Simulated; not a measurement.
# Quasiparticle gap of PtSe2/PtSe2 (commensurate twisted bilayer), part 2 of 2

Aim: the quasiparticle gap of PtSe2/PtSe2 (commensurate twisted bilayer), starting from PBE.

PBE, then G0W0 on it, plane waves, PAW. Known limits of the many-body steps: finite bands, screening cutoff and k mesh; no spin-orbit coupling in G0W0; no spin polarisation.

So far. Step 3 (The PBE band structure): Over mesh and path the gap is 0.616 eV, in a supercell, where edges may be folded.

## Step 4: G0W0 on the 3×3×1 mesh

G0W0 replaces the xc potential by a self-energy built once from the orbitals of the start. Levels are corrected in the window of bands that the input names, at points of the mesh.

This step: G0W0 on PBE, plane waves, PAW; PAW set soft_1.

The input, input.yaml:

```yaml
crystal:
  lattice:
    - [9.8951099034, 0.0, 0.0]
    - [-4.9475549517, 8.5694165496, 0.0]
    - [0.0, 0.0, 39.8]
  atoms:
    - { symbol: Pt, position: [0.3824091769, 0.4769023565, 0.4288646079] }
    - { symbol: Pt, position: [0.5230976435, 0.9055068205, 0.4288646079] }
    - { symbol: Pt, position: [0.6666666667, 0.3333333333, 0.4286560227] }
    - { symbol: Pt, position: [0.8104351761, 0.7622944717, 0.429761595] }
    - { symbol: Pt, position: [0.9518592956, 0.1895648239, 0.429761595] }
    - { symbol: Pt, position: [0.0944931795, 0.6175908231, 0.4288646079] }
    - { symbol: Pt, position: [0.2377055283, 0.0481407044, 0.429761595] }
    - { symbol: Se, position: [0.5717596631, 0.716950954, 0.461373921] }
    - { symbol: Se, position: [0.7122009913, 0.1437143683, 0.461922575] }
    - { symbol: Se, position: [0.8562856317, 0.568486623, 0.461922575] }
    - { symbol: Se, position: [0.0, 0.0, 0.4631129058] }
    - { symbol: Se, position: [0.1451912909, 0.4282403369, 0.461373921] }
    - { symbol: Se, position: [0.283049046, 0.8548087091, 0.461373921] }
    - { symbol: Se, position: [0.431513377, 0.2877990087, 0.461922575] }
    - { symbol: Se, position: [0.6219462989, 0.5264398251, 0.3959872206] }
    - { symbol: Se, position: [0.7625148803, 0.9522027245, 0.3967676067] }
    - { symbol: Se, position: [0.9044935262, 0.3780537011, 0.3959872206] }
    - { symbol: Se, position: [0.0477972755, 0.8103121558, 0.3967676067] }
    - { symbol: Se, position: [0.1896878442, 0.2374851197, 0.3967676067] }
    - { symbol: Se, position: [0.3333333333, 0.6666666667, 0.3960204544] }
    - { symbol: Se, position: [0.4735601749, 0.0955064738, 0.3959872206] }
    - { symbol: Pt, position: [0.3333333333, 0.6666666667, 0.5712547657] }
    - { symbol: Pt, position: [0.6207466246, 0.0960133924, 0.5712561538] }
    - { symbol: Pt, position: [0.9039866076, 0.5247332322, 0.5712561538] }
    - { symbol: Pt, position: [0.1909327878, 0.9526494266, 0.570239539] }
    - { symbol: Pt, position: [0.4752667678, 0.3792533754, 0.5712561538] }
    - { symbol: Pt, position: [0.7617166388, 0.8090672122, 0.570239539] }
    - { symbol: Pt, position: [0.0473505734, 0.2382833612, 0.570239539] }
    - { symbol: Se, position: [0.5733953299, 0.8570528712, 0.6037355828] }
    - { symbol: Se, position: [0.8594644078, 0.2871937801, 0.6040127794] }
    - { symbol: Se, position: [0.1429471288, 0.7163424587, 0.6037355828] }
    - { symbol: Se, position: [0.4277293723, 0.1405355922, 0.6040127794] }
    - { symbol: Se, position: [0.7128062199, 0.5722706277, 0.6040127794] }
    - { symbol: Se, position: [0.0, 0.0, 0.6027402919] }
    - { symbol: Se, position: [0.2836575413, 0.4266046701, 0.6037355828] }
    - { symbol: Se, position: [0.5211983934, 0.61463018, 0.5387326581] }
    - { symbol: Se, position: [0.8088040975, 0.0473513527, 0.5375603505] }
    - { symbol: Se, position: [0.0934317865, 0.4788016066, 0.5387326581] }
    - { symbol: Se, position: [0.38536982, 0.9065682135, 0.5387326581] }
    - { symbol: Se, position: [0.6666666667, 0.3333333333, 0.5383963088] }
    - { symbol: Se, position: [0.9526486473, 0.7614527447, 0.5375603505] }
    - { symbol: Se, position: [0.2385472553, 0.1911959025, 0.5375603505] }
  periodic: [true, true, false]
kpoints:
  mp_grid: { grid: [3, 3, 1] }
hamiltonian:
  xc: pbe
  pseudopotentials: { kind: paw, paw: { folder: soft_1 } }
scf:
  occupations: { method: fixed }
  convergence: { dr2_threshold: 1.0e-10 }
gw:
  n_empty_bands: 1938
  ecut_chi: 52.0
  qp_bands: [v4, c4]
  qp_kpoints: band_edges
  screening: { model: contour_deformation }
```

Started as:

```bash
dft run input.yaml --threads 32 --pin off --max-ram 82944MiB --backend cuda --events-out ev --progress --plain --runs-dir out --devices 1 --max-vram 78GiB
```

Numbers of over 12 decimals in the logs are rounded to 6 here.

What it wrote:

```text
GPUs: using 1 of 1 available (devices: 1).
[...]
Crystal: 42 atoms, lattice volume = 3374.854 Å³
Basis set: ecut = 420 eV, 66145 PW (Γ)
Bands: 420, of which v1, the nominal top of the filled ones, is band 350 counted from 1 (349 counted from 0)
Symmetry: 3 space group operations
[...]
k-points: 3 of 9 (time reversal used)
[...]
SCF iter   1: F=—  HF=-328507.679446 eV  |F-HF|=—  |Δ(HF+E_count)|=         —  Δρ=4.09e-2  dr2=6.24e1  ethr=3.10e-3  ⟨swp⟩=6.0  Hψ=4376  notcnv=0  defer=196
[...]
SCF iter   6: F=—  HF=-328496.519340 eV  |F-HF|=—  |Δ(HF+E_count)|=   7.86e-3  Δρ=3.29e-4  dr2=8.91e-3  ethr=1.08e-5  ⟨swp⟩=4.0  Hψ=2010  notcnv=0  defer=204
[...]
SCF iter  19: F=—  HF=-328496.519932 eV  |F-HF|=—  |Δ(HF+E_count)|=   1.51e-9  Δρ=6.29e-8  dr2=2.70e-10  ethr=1.00e-12  ⟨swp⟩=2.7  Hψ=1344  notcnv=0  defer=204
[...]
SCF iter  21: F=-328496.519932 eV  HF=-328496.519932 eV  |F-HF|=2.97e-9  |Δ(HF+E_count)|=  4.07e-10  Δρ=1.89e-8  dr2=2.01e-11  ethr=1.00e-12  ⟨swp⟩=2.3  Hψ=2835  notcnv=0
SCF 1 converged in 21 iterations: F = -328496.519932 eV  dr2 = 2.01e-11
[...]
the band table was solved once the SCF had ended and its energy, with any forces and stress, was formed, with the checks that follow a solve (6539 applications of the Hamiltonian). They found nothing against the state; the energy, forces and stress were not computed again (output.eigenvalues in the input reference)
[...]
G₀W₀ screening: q 1/3
[... further progress lines ...]
[...]
SCF converged after 21 iterations
Free energy (F): -328496.519932 eV
[...]
Internal energy: -328496.519932 eV  (E = F + TS)
E sigma→0 (E₀):  -328496.519932 eV
Fermi energy:    -5.099894 eV
[...]
° read free of the cell's end (the report's vacuum.weakly_bound_levels)
  °? not known for the slab's own: over its row's bound_up_to_ev there, or no deeper under its free states than its continued_xc_part_ev in size
--- G₀W₀: contour deformation, 7 samples at zero and on the imaginary axis and 1 off it, 9 q-points, 1938 empty bands' worth ---
  eigenvalues of the whole cell's RPA ε∞ on this k-mesh (on a slab, of 1 + 4πα/V) = 1.2488, 6.3553, 6.3553; static W/v taken at q = 0 is 0.333244
  gw.qp_kpoints: band_edges: 3 of 3 stored k-points solved, in 1 pass; an edge of the gap read off the rows below is read off those points alone
    ik  band        ε_KS         Σx   Σc(E_QP)       V_xc       Z   E_QP_lin       E_QP  E_QP is
     0   347     -5.7727   -17.6827     1.6409   -16.0754  0.7125    -5.7392    -5.7392  root
     0   348     -5.7192   -18.6343     1.7827   -16.8999  0.7127    -5.6710    -5.6708  root
     0   349     -5.7192   -18.6343     1.7827   -16.8999  0.7127    -5.6710    -5.6708  root
     0   350     -5.4629   -16.8367     1.3798   -15.4893  0.7096    -5.4305    -5.4305  root
     0   351     -4.2193   -16.0111    -2.3359   -18.9641  0.7193    -3.5781    -3.6021  root
     0   352     -4.2193   -16.0111    -2.3359   -18.9641  0.7193    -3.5781    -3.6021  root
     0   353     -4.1564   -16.1381    -2.4049   -19.1765  0.7175    -3.4954    -3.5230  root
     0   354     -4.1441   -16.0999    -2.4106   -19.1419  0.7174    -3.4853    -3.5127  root
     1   347     -5.7736   -19.0739     1.9435   -17.1660  0.7127    -5.7381    -5.7380  root
     1   348     -5.7419   -19.9205     2.0955   -17.8635  0.7097    -5.7033    -5.7033  root
     1   349     -5.4345   -19.1838     1.7135   -17.5457  0.7147    -5.3593    -5.3591  root
     1   350     -5.0999   -18.5138     1.4895   -17.1132  0.7171    -5.0112    -5.0109  root
     1   351     -4.3492   -16.2770    -2.2561   -19.1628  0.7232    -3.6914    -3.7195  root
     1   352     -4.2443   -16.1975    -2.3671   -19.1945  0.7188    -3.5880    -3.6144  root
     1   353     -4.2137   -16.3069    -2.3742   -19.3183  0.7186    -3.5484    -3.5765  root
     1   354     -4.1956   -16.0389    -2.4215   -19.0882  0.7179    -3.5411    -3.5677  root
     2   347     -5.9041   -19.4831     2.1880   -17.2931  0.7064    -5.9060    -5.9060  root
     2   348     -5.4098   -18.8702     1.6245   -17.3221  0.7145    -5.3336    -5.3333  root
     2   349     -5.3986   -19.1116     1.6527   -17.5429  0.7153    -5.3148    -5.3146  root
     2   350     -5.3219   -18.8047     1.4996   -17.4006  0.7156    -5.2268    -5.2264  root
     2   351     -4.4383   -16.3998    -2.1434   -19.1608  0.7260    -3.7962    -3.8207  root
     2   352     -4.4353   -16.3956    -2.1592   -19.1750  0.7258    -3.7899    -3.8150  root
     2   353     -4.4153   -16.3969    -2.1748   -19.1936  0.7255    -3.7677    -3.7934  root
     2   354     -3.9980   -16.1894    -2.6920   -19.5409  0.7108    -3.3021    -3.3385  root
```

Elapsed: 3.9 min, on 1 × NVIDIA GB200 (shared by 2 runs) with 32 threads of Arm Neoverse V2, shared host; peak memory 15 GiB.

Numbers from this step:

| Item | Value |
| --- | --- |
| bands summed | 2288 |
| plane waves in the screening matrix | 2825 |
| q-points in the mesh | 9 |
| G0W0 gap over the corrected points | 1.190 eV |
| k of the valence top | 0, 0.3333, 0 |
| k of the conduction bottom | 0.3333, 0.3333, 0 |
| starting gap on the mesh | 0.6616 eV |
| Z at the valence top | 0.7171 |
| Z at the conduction bottom | 0.7260 |
| least direct G0W0 gap over the corrected points | 1.291 eV |

Over all 3 irreducible mesh points the G0W0 gap is 1.190 eV, in a supercell, where edges may be folded. The PBE gap of this run on the mesh is 0.662 eV. The two states that bound the G0W0 gap lie that far apart at the start, so the correction of the gap is 1.190 − 0.662 = +0.528 eV.

Labels follow the order of the start: v1 is the top filled band, c1 the lowest empty one; levels that stay degenerate share a row, the window can cut a multiplet, doubted levels are not marked in this list, bands outside the window were not corrected, and the list may be a part of the corrected levels. Levels before and after the correction, in eV, zero at the valence-band top of each column:

|  | conduction bottom | valence top |
| --- | --- | --- |
| Kohn-Sham | 0.66 | 0.00 |
| G0W0 | 1.19 | 0.00 |

|  | level | occupation | energy (eV) |
| --- | --- | --- | --- |
| Kohn-Sham | (0 0.333 0) v3 | 2 | -0.642 |
| Kohn-Sham | (0 0.333 0) v2 | 2 | -0.335 |
| Kohn-Sham | (0 0.333 0) v1 | 2 | 0.000 |
| Kohn-Sham | (0 0.333 0) c1 | 0 | 0.751 |
| Kohn-Sham | (0 0.333 0) c2 | 0 | 0.856 |
| Kohn-Sham | (0 0.333 0) c3 | 0 | 0.886 |
| Kohn-Sham | (0.333 0.333 0) v3 | 2 | -0.310 |
| Kohn-Sham | (0.333 0.333 0) v2 | 2 | -0.299 |
| Kohn-Sham | (0.333 0.333 0) v1 | 2 | -0.222 |
| Kohn-Sham | (0.333 0.333 0) c1 | 0 | 0.662 |
| Kohn-Sham | (0.333 0.333 0) c2 | 0 | 0.665 |
| Kohn-Sham | (0.333 0.333 0) c3 | 0 | 0.685 |
| G0W0 | (0 0.333 0) v3 | 2 | -0.692 |
| G0W0 | (0 0.333 0) v2 | 2 | -0.348 |
| G0W0 | (0 0.333 0) v1 | 2 | 0.000 |
| G0W0 | (0 0.333 0) c1 | 0 | 1.291 |
| G0W0 | (0 0.333 0) c2 | 0 | 1.397 |
| G0W0 | (0 0.333 0) c3 | 0 | 1.434 |
| G0W0 | (0.333 0.333 0) v3 | 2 | -0.322 |
| G0W0 | (0.333 0.333 0) v2 | 2 | -0.304 |
| G0W0 | (0.333 0.333 0) v1 | 2 | -0.215 |
| G0W0 | (0.333 0.333 0) c1 | 0 | 1.190 |
| G0W0 | (0.333 0.333 0) c2 | 0 | 1.196 |
| G0W0 | (0.333 0.333 0) c3 | 0 | 1.218 |

The parts of the quasiparticle energy for the two states that bound the G0W0 gap, in eV on the run's own scale (QP = start + Σx + Σc − Vxc, with Σc at the quasiparticle energy):

| edge | k | band | start | Σx | Σc | Vxc | Z | QP |
| --- | --- | --- | --- | --- | --- | --- | --- | --- |
| valence top | (0.000, 0.333, 0.000) | 350 | −5.100 | −18.514 | 1.490 | −17.113 | 0.717 | −5.011 |
| conduction bottom | (0.333, 0.333, 0.000) | 351 | −4.438 | −16.400 | −2.143 | −19.161 | 0.726 | −3.821 |

## Step 5: Spin-orbit coupling in PBE

This run has two-component orbitals with spin-orbit coupling.

This step: DFT, PBE with spin-orbit coupling, plane waves, PAW; PAW set soft_1.

input.yaml: that of step 4 with these lines changed.

```diff
@@ -51,13 +51,23 @@
   mp_grid: { grid: [3, 3, 1] }
+  band_path:
+    path:
+      - [0.0, 0.0, 0.0]
+      - [0.5, 0.0, 0.0]
+      - [0.3333333333, 0.3333333333, 0.0]
+      - [0.4, 0.0, 0.0]
+      - [0.3833333333, 0.2333333333, 0.0]
+      - [0.2333333333, 0.2333333333, 0.0]
+    npoints: 1
 hamiltonian:
   xc: pbe
-  pseudopotentials: { kind: paw, paw: { folder: soft_1 } }
+  pseudopotentials: { kind: paw_fr, paw: { folder: soft_1 } }
 scf:
-  occupations: { method: fixed }
-  convergence: { dr2_threshold: 1.0e-10 }
-gw:
-  n_empty_bands: 1938
-  ecut_chi: 52.0
-  qp_bands: [v4, c4]
-  qp_kpoints: band_edges
-  screening: { model: contour_deformation }
+  occupations: { method: fermi_dirac, width: 0.02 }
+  n_extra_bands: 36
+magnetization:
+  noncollinear: true
+  spin_orbit: true
+output:
+  eigenvalues: true
+  forces: true
+  stress: true
```

What it wrote:

```text
[...]
GPUs: using 1 of 1 available (devices: 1).
[...]
non-collinear run that drives no moment, with spin-orbit: no starting moment large enough to seed its density (crystal.atoms[].spin), no starting occupations that ask for one, no magnetisation constraint and no magnetic field, so the semilocal B_xc is pinned to zero
[...]
Crystal: 42 atoms, lattice volume = 3374.854 Å³
Basis set: ecut = 420 eV, 66145 PW (Γ), exchange–correlation on 144×144×540 points (8 copies of the dense FFT grid, shifted against one another)
Bands: 736, of which v1, the nominal top of the filled ones, is band 700 counted from 1 (699 counted from 0)
Symmetry: 3 space group operations + 3 with time reversal
[...]
k-points: 3 of 9 (time reversal used)
Projection manifold: j_resolved (fully-relativistic pseudo-atomic orbitals)
[...]
SCF iter   1: F=—  HF=-328999.138940 eV  |F-HF|=—  |Δ(HF+E_count)|=         —  Δρ=4.24e-2  dr2=7.03e1  dr2_m=0.00e0 (ungated)  ethr=3.10e-3  |M|=0.00e0 ∫|m|=0.00e0 μB  |m|>n=0.0e0 m-floor=0.0e0 τ_xc=0.0e0  β_m=0.30  ⟨swp⟩=9.3  Hψ=12826  notcnv=0
[...]
spin=Noncollinear: Resta preconditioning applied to the charge; magnetization (m_x, m_y, m_z) channels mix plain (no charge-response kernel on spin).
SCF iter   2: F=—  HF=-328986.901853 eV  |F-HF|=—  |Δ(HF+E_count)|=    1.22e1  Δρ=1.55e-2  dr2=3.42e0  dr2_m=0.00e0 (ungated)  ethr=3.10e-3  |M|=0.00e0 ∫|m|=0.00e0 μB  |m|>n=0.0e0 m-floor=0.0e0 τ_xc=0.0e0  β_m=0.32  ⟨swp⟩=3.0  Hψ=4438  notcnv=0  defer=75
[...]
SCF iter   6: F=—  HF=-328986.329866 eV  |F-HF|=—  |Δ(HF+E_count)|=   2.74e-4  Δρ=3.22e-4  dr2=1.80e-2  dr2_m=0.00e0 (ungated)  ethr=2.06e-6  |M|=0.00e0 ∫|m|=0.00e0 μB  |m|>n=0.0e0 m-floor=0.0e0 τ_xc=0.0e0  β_m=0.60  ⟨swp⟩=4.0  Hψ=4404  notcnv=0  defer=58
[...]
SCF 1 converged in 14 iterations: F = -328986.333830 eV  dr2 = 7.07e-8
[...]
SCF converged after 14 iterations
[...]
```

The job ended after 29 s (1 × NVIDIA GB200 (shared by 2 runs) with 32 threads; peak memory 12 GiB).

This step gave:

* gap: 0.5943 eV
* valence top at: k = (0.233, 0.233, 0.000)
* conduction bottom at: k = (0.383, 0.233, 0.000)
* least direct gap: 0.6561 eV
* cell height: 39.80 Å
* thickness between outer atoms: 8.279 Å
* ionisation potential (top face): 5.054 eV
* electron affinity (top face): 4.459 eV

Over mesh and listed points the gap is 0.594 eV, in a supercell, where edges may be folded. PBE+SOC against PBE: 0.594 − 0.616 = −0.022 eV. Mesh, set of files and cutoff are the same, but the valence top lies at another k point, so this need not be the shift of one pair of states. The spin-orbit run sees mesh and listed points alone, so its gap is an upper bound: the coupling can move an edge off these points, the more so as this crystal has no centre of inversion, and the change over the zone, its sign included where it is small, is not known.

## Step 6: Side by side

Each gap is the least one over the points named; times are wall times on shared hosts, not benchmarks. A G0W0 time includes the run's own self-consistent start. Runs with listed points see these and the mesh alone, so an edge that moves elsewhere is missed.

| level | mesh | files, cutoff | bands summed, screening | points | gap (eV) | valence top | conduction bottom | least direct gap (eV) | time |
| --- | --- | --- | --- | --- | --- | --- | --- | --- | --- |
| PBE | 3×3×1 | soft_1 PAW, 420 eV | - | mesh and path | 0.616 | (0.400, 0.000, 0.000) | (0.383, 0.233, 0.000) | 0.703 | 30 s |
| PBE+SOC | 3×3×1 | soft_1 PAW, 420 eV | - | mesh and listed points | 0.594 | (0.233, 0.233, 0.000) | (0.383, 0.233, 0.000) | 0.656 | 29 s |
| G0W0@PBE | 3×3×1 | soft_1 PAW, 420 eV | 2288, 52 eV | all 3 irreducible mesh points | 1.190 | (0.000, 0.333, 0.000) | (0.333, 0.333, 0.000) | 1.291 | 3.9 min |

## Step 7: Outcome

```json
{
 "PBE gap over mesh and path": "0.616 eV, in a supercell, where edges may be folded",
 "G0W0@PBE gap over all 3 irreducible mesh points": "1.190 eV, in a supercell, where edges may be folded",
 "PBE+SOC gap over mesh and listed points": "0.594 eV",
 "GW settings": "3×3×1 mesh, 1938 empty bands, screening to 52 eV, PAW set soft_1 files",
 "known limits": "finite bands, screening cutoff and k mesh; no spin-orbit coupling in G0W0; no spin polarisation"
}
```

In words: Over all 3 irreducible mesh points the G0W0 gap is 1.190 eV, in a supercell, where edges may be folded. The PBE gap of this run on the mesh is 0.662 eV. The two states that bound the G0W0 gap lie that far apart at the start, so the correction of the gap is 1.190 − 0.662 = +0.528 eV. The valence state moves by −5.011 − (−5.100) = +0.089 eV and the conduction state by −3.821 − (−4.438) = +0.617 eV, on the run's own scale; how far single levels stand from their limit in bands is not shown. No level off the mesh was corrected, so the G0W0 gap over the whole zone is not known from these runs. No second run with other bands and screening cutoff is shown, so the distance to the basis limit is not known. PBE+SOC against PBE: 0.594 − 0.616 = −0.022 eV. Mesh, set of files and cutoff are the same, but the valence top lies at another k point, so this need not be the shift of one pair of states. The spin-orbit run sees mesh and listed points alone, so its gap is an upper bound: the coupling can move an edge off these points, the more so as this crystal has no centre of inversion, and the change over the zone, its sign included where it is small, is not known. What spin-orbit coupling does to the G0W0 levels was not computed, so no sum with the G0W0 gap is formed. The G0W0 runs are scalar-relativistic. The runs have no spin polarisation, and the cell holds Pt; whether a magnetic state lies lower is not shown here. Where d states form a band edge, one-shot GW is known to depend on its start; the orbital character of the edges was not analysed here. No pair of G0W0 runs that differ in the mesh alone is shown (3×3×1 is a supercell whose nearest images lie 30 Å apart), so the error from the mesh is not known here. G0W0 is shown with one set of atomic data (soft_1 PAW), so the error from the files is not known here.

[Paths, hosts, dates, memory and timing lines, banners, echoed tables and standing remarks are left out of the program output.]

[Logs are printed without paths, hosts, clocks, repeated set-up lines and the standing remarks that a program may print on its own settings, such as how far it seeks lower states.]

[Runs of the session that timed out or met a known fault of the program may be left out.]

[Cells called generated may have been cut or substituted from an entry of the Crystallography Open Database or the Materials Project.]

[Hosts, paths, dates, database ids (printed as entryN), source tags and the programs' standing remarks are cut or masked in the printed files.]
